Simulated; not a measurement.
The system is Ba(100).

The cell holds 7 atoms: 7 Ba. Its edges and angles: a = 5.020 Å, b = 5.020 Å, c = 33.060 Å, α = 90.0°, β = 90.0°, γ = 90.0°. Vacuum lies along c.

```
Ba
1.0
     5.02000    0.00000    0.00000
     0.00000    5.02000    0.00000
     0.00000    0.00000   33.06000
Ba
7
Direct
  0.00000 0.00000 0.27223
  0.50000 0.50000 0.34815
  0.00000 0.00000 0.42408
  0.50000 0.50000 0.50000
  0.00000 0.00000 0.57592
  0.50000 0.50000 0.65185
  0.00000 0.00000 0.72777
```

Method: plane-wave DFT, PBE, built-in PAW. Settings: metal Ba, face 100, setting PBE, built-in PAW (420 eV).

Running mean over 2.51 Å of the planar mean; the ramp of the sawtooth is left out.

**Question.** What does the calculation give for the electron's electrostatic potential energy less the Fermi level against z?

In the vacuum the potential turns flat, and its height over the Fermi level, 2.36 eV, is the work function of the face beside that plateau.

Electron's electrostatic potential energy less the Fermi level against z:

```
z (Å)  electron's electrostatic potential energy less the Fermi level (eV)
    4                                                                 2.36
    5                                                                 2.32
    6                                                                 2.16
    7                                                                 1.28
    8                                                                -1.37
    9                                                                -3.00
   10                                                                -3.05
   11                                                                -2.88
   12                                                                -2.84
   13                                                                -2.89
   14                                                                -2.92
   15                                                                -2.92
   16                                                                -2.92
   17                                                                -2.92
   18                                                                -2.92
   19                                                                -2.92
   20                                                                -2.89
   21                                                                -2.85
   22                                                                -2.88
   23                                                                -3.04
   24                                                                -3.03
   25                                                                -1.54
   26                                                                 1.17
   27                                                                 2.13
   28                                                                 2.32
   29                                                                 2.36
```

Measured cost of this study's runs, whether or not they are used above (Ba, 7 atoms, k-mesh 8×8×1), all on 2 threads of Intel Xeon 6975P-C (Granite Rapids), shared host:

| run | level | cutoff | wall time |
| --- | --- | --- | --- |
| SCF | PBE | 420 eV | 66 s |
| SCF | LDA | 420 eV | 48 s |
| SCF | PBEsol | 420 eV | 67 s |
| SCF | RPBE | 420 eV | 63 s |
| SCF | r2SCAN | 500 eV | 2.1 min |
| SCF | PBE | 660 eV | 2 min |
| SCF | PBE | 770 eV | 2.8 min |
| SCF | LDA | 770 eV | 2.6 min |
| relaxation of atoms | PBE | 420 eV | 2.2 min |
| SCF | PBE, spin-orbit | 420 eV | 7.3 min |

[Logs are printed without paths, hosts, clocks, repeated set-up lines and the standing remarks that a program may print on its own settings, such as how far it seeks lower states.]

[Hosts, paths, dates, database ids (printed as entryN), source tags and the programs' standing remarks are cut or masked in the printed files.]

[Maps of the electrostatic potential energy from the program leave out the sawtooth potential of an applied field or a dipole correction, so their vacuum need not be flat; planar profiles and work functions include it.]
